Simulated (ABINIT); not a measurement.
# Calculated records

```xyz
5
Lattice="4.613 0.000 0.000 0.000 4.613 0.000 0.000 0.000 4.613" Properties=species:S:1:pos:R:3 pbc="T T T" subject="AlBiS3 (Pm-3m): from the cell to the phonon bands" method="DFT PBEsol, scalar-relativistic, plane waves, PseudoDojo norm-conserving pseudopotentials" program="ABINIT 10.8.3" settings_of_one_run="cutoff 29 Ha, 4×4×4 k-mesh, nonlocal form spherical harmonics, fermi-dirac occupations, smearing width 0.01 Ha, tolvrs 1.00e-10, 2×2×2 q-mesh" notes="The structure was built from a prototype and need not be the compound’s stable phase. The program’s warnings: ASR/=0 not allowed with q/=0 => ASR reset to 0 locally 
. The base run prints -0.53 GPa, mostly the error of a finite basis; the relaxation, with a smoothed and higher cutoff, had brought the cell to rest. The most unstable solved mode lies at q = (0.5, 0.5, 0), on the zone boundary, so the distortion that it points to doubles the cell. These are harmonic frequencies: anharmonic shifts and widths and the lattice’s thermal expansion are left out. Spin-orbit coupling is left out, which can matter for the heavy elements here. In a metal the frequencies hang on the k mesh and the smearing, most of all near Kohn anomalies." space_group_after_relaxation="Pm-3m" volume_per_atom="19.6 Å³" highest_optical_zone_centre_mode_no_lo_to_term="457.3 cm⁻¹" lowest_optical_zone_centre_mode="-136.2 cm⁻¹" q_mesh="2×2×2" lowest_mode_on_the_q_mesh_acoustic_ones_at_the_zone_centre_apart="-210.8 cm⁻¹" imaginary_modes_on_the_q_mesh="yes"
Bi    0.000    0.000    0.000
Al    2.306    2.306    2.306
S     2.306    2.306    0.000
S     2.306    0.000    2.306
S     0.000    2.306    2.306
```

Measured cost of this study's runs, whether or not they are used above (ABINIT, PBEsol, AlBiS3, 5 atoms), on shared hosts:

| run | k-mesh | cutoff | q-mesh | hardware | runs | wall time |
| --- | --- | --- | --- | --- | --- | --- |
| single point | 4×4×4 | 29 Ha | – | 4 MPI ranks of Arm Neoverse V1 | 2 | 19 to 24 s each |
| relax cell and atoms | 4×4×4 | 30 Ha | – | 4 MPI ranks of Arm Neoverse V1 | 1 | 91 s |
| relax cell and atoms | 6×6×6 | 36 Ha | – | 4 MPI ranks of Arm Neoverse V1 | 1 | 3.3 min |
| single point | 6×6×6 | 29 Ha | – | 4 MPI ranks of Arm Neoverse V1 | 1 | 40 s |
| zone-centre linear response | 6×6×6 | 29 Ha | – | 4 MPI ranks of Arm Neoverse V1 | 1 | 5.3 min |
| zone-centre analysis | 6×6×6 | 29 Ha | – | 1 thread of Arm Neoverse V1 | 1 | 0.52 s |
| zone-centre linear response | 4×4×4 | 29 Ha | – | 4 MPI ranks of Arm Neoverse V1 | 1 | 2.4 min |
| phonons by linear response | 4×4×4 | 29 Ha | 2×2×2 | 4 MPI ranks of Arm Neoverse V1 | 1 | 27 min |
| phonon dispersion | 4×4×4 | 29 Ha | 2×2×2 | 1 thread of Arm Neoverse V1 | 1 | 0.53 s |
| phonon density of states | 4×4×4 | 29 Ha | 2×2×2 | 1 thread of Arm Neoverse V1 | 1 | 0.91 s |

Each time is that of one step. Some steps read the files of earlier runs, which need not all be listed here.

[Host names and launcher messages were left out of these logs when they were recorded.]

[Logs are printed without paths, hosts, clocks, repeated set-up lines and the standing remarks that a program may print on its own settings, such as how far it seeks lower states.]

[Hosts, paths, dates, database ids (printed as entryN), source tags and the programs' standing remarks are cut or masked in the printed files.]
